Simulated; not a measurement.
Entries from a set of simulations; values are calculated unless marked as measured.

```cif
data_tlcdbi
_symmetry_space_group_name_H-M 'P6_3/mmc'
_symmetry_Int_Tables_number 194
_cell_length_a 5.4741
_cell_length_b 5.4741
_cell_length_c 6.8989
_cell_angle_alpha 90.000
_cell_angle_beta 90.000
_cell_angle_gamma 120.000
_cell_volume 179.04
loop_
_atom_site_label
_atom_site_type_symbol
_atom_site_symmetry_multiplicity
_atom_site_Wyckoff_symbol
_atom_site_fract_x
_atom_site_fract_y
_atom_site_fract_z
_atom_site_occupancy
Bi1 Bi 2 a 0.00000 0.00000 0.00000 1
Tl1 Tl 2 d 0.66667 0.33333 0.25000 1
Cd1 Cd 2 c 0.66667 0.33333 0.75000 1
_calc_subject 'A hypothetical structure for TlCdBi'
_calc_method 'DFT, PBE, plane-wave PAW, files of the set soft_1, scalar-relativistic, no spin, cell and ions relaxed at zero pressure; PAW set soft_1 (and 1 further level or step)'
_calc_program 'unnamed code'
_calc_settings_of_one_run 'cutoff 420 eV, 6×6×4 k-mesh, Fermi-Dirac occupations, smearing width 0.05 eV, PAW set soft 1'
_calc_cost '2 runs, 25 s in all on 4 threads of Arm Neoverse V2, shared host (the runs of this entry)'
_calc_notes 'Bands cross the Fermi level, so it is a metal or semimetal at this level. Spin-orbit coupling is left out, which can matter for elements this heavy.'
_calc_space_group_relaxed 'P6_3/mmc'
_calc_conventional_cell 'a = 5.474, b = 5.474, c = 6.899 Å; α = 90.0°, β = 90.0°, γ = 120.0°'
_calc_volume_per_atom '29.84 Å³ (guess 25.72)'
```

[Logs are printed without paths, hosts, clocks, repeated set-up lines and the standing remarks that a program may print on its own settings, such as how far it seeks lower states.]

[Hosts, paths, dates, database ids (printed as entryN), source tags and the programs' standing remarks are cut or masked in the printed files.]
